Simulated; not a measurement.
System: Au(111)-(√3×√3)R30°-Te surface alloy.

The cell holds 15 atoms: 14 Au and 1 Te. Cell: a = 4.997 Å, b = 4.997 Å, c = 28.022 Å, α = 90.0°, β = 90.0°, γ = 60.0°. Vacuum lies along c.

```
Au Te
1.0
     4.99696    0.00000    0.00000
     2.49848    4.32749    0.00000
     0.00000    0.00000   28.02236
Au Te
14 1
Direct
  0.00000 0.33333 0.32117
  0.33333 0.66667 0.32117
  0.66667 0.00000 0.32117
  0.00000 0.00000 0.40523
  0.33333 0.33333 0.40523
  0.66667 0.66667 0.40523
  0.99846 0.66667 0.49243
  0.33488 0.99846 0.49243
  0.66667 0.33488 0.49243
  0.99870 0.33463 0.58058
  0.33463 0.66667 0.58058
  0.66667 0.99870 0.58058
  0.00000 0.00000 0.66915
  0.33333 0.33333 0.66915
  0.66667 0.66667 0.70255
```

Level of theory: plane-wave DFT, PBE, built-in PAW. Settings: cutoff 420 eV, 12×12×1 k-mesh, Fermi-Dirac occupations, smearing width 0.05 eV, surface Au(111)-(√3×√3)R30°-Te surface alloy, PAW set soft 2. The in-plane lattice is held at a typed value, so part of the relaxation answers the strain against the functional's own lattice constant. Image-potential states are missing at this level, since the potential falls off too fast in the vacuum.

Shares of the projected weight; 6 atomic layers.

Q: Predict the electronic bands.

An even count of 282 valence electrons could fill 141 bands, but bands overlap in energy here, so the system is a metal. Of the bands kept, 6 cross the Fermi level on this path.

Electronic bands along the path, in eV, zero at the Fermi level:

```csv
point,band 138,band 139,band 140,band 141,band 142,band 143,band 144,band 145
Γ,-0.62,0.33,0.33,0.76,2.56,2.56,2.86,2.96
halfway,-0.68,-0.14,0.02,0.30,0.61,1.27,1.58,1.84
M,-1.54,-1.48,-0.96,-0.55,-0.02,0.42,0.71,1.01
halfway,-1.67,-1.53,-1.30,-0.90,-0.85,-0.55,0.51,0.82
K,-1.94,-1.94,-1.94,-1.49,-0.60,-0.60,-0.40,1.21
halfway,-1.08,-0.10,0.01,0.03,0.54,0.57,1.05,1.56
Γ,-0.62,0.33,0.33,0.76,2.56,2.56,2.86,2.96
```

Of the projections kept (top two layers, bottom two layers, interior), the largest for each band there; the rest of the weight can lie on other orbitals:

```csv
point,band 138,band 139,band 140,band 141,band 142,band 143,band 144,band 145
Γ,top two layers 0.62,top two layers 0.99,top two layers 0.99,top two layers 0.61,interior 0.94,interior 0.94,bottom two layers 0.67,bottom two layers 0.96
M,top two layers 0.50,bottom two layers 0.99,interior 0.43,bottom two layers 0.38,top two layers 0.57,top two layers 0.74,bottom two layers 0.53,bottom two layers 0.54
K,bottom two layers 0.58,bottom two layers 0.56,bottom two layers 0.56,top two layers 0.61,interior 0.42,interior 0.42,bottom two layers 0.38,bottom two layers 0.50
Γ,top two layers 0.62,top two layers 0.99,top two layers 0.99,top two layers 0.61,interior 0.94,interior 0.94,bottom two layers 0.67,bottom two layers 0.96
```

Measured cost of this study's runs, whether or not they are used above (TeAu14, 15 atoms, k-mesh 12×12×1, cutoff 420 eV), all on 4 threads of Arm Neoverse V2, shared host:

| run | level | runs | wall time |
| --- | --- | --- | --- |
| relaxation of atoms | PBE | 1 | 4.6 min |
| SCF, bands and DOS | PBE | 1 | 6.5 min |
| SCF and bands | PBE, spin-orbit | 2 | 34 to 43 min each |

[Logs are printed without paths, hosts, clocks, repeated set-up lines and the standing remarks that a program may print on its own settings, such as how far it seeks lower states.]

[Hosts, paths, dates, database ids (printed as entryN), source tags and the programs' standing remarks are cut or masked in the printed files.]

[Maps of the electrostatic potential energy from the program leave out the sawtooth potential of an applied field or a dipole correction, so their vacuum need not be flat; planar profiles and work functions include it.]
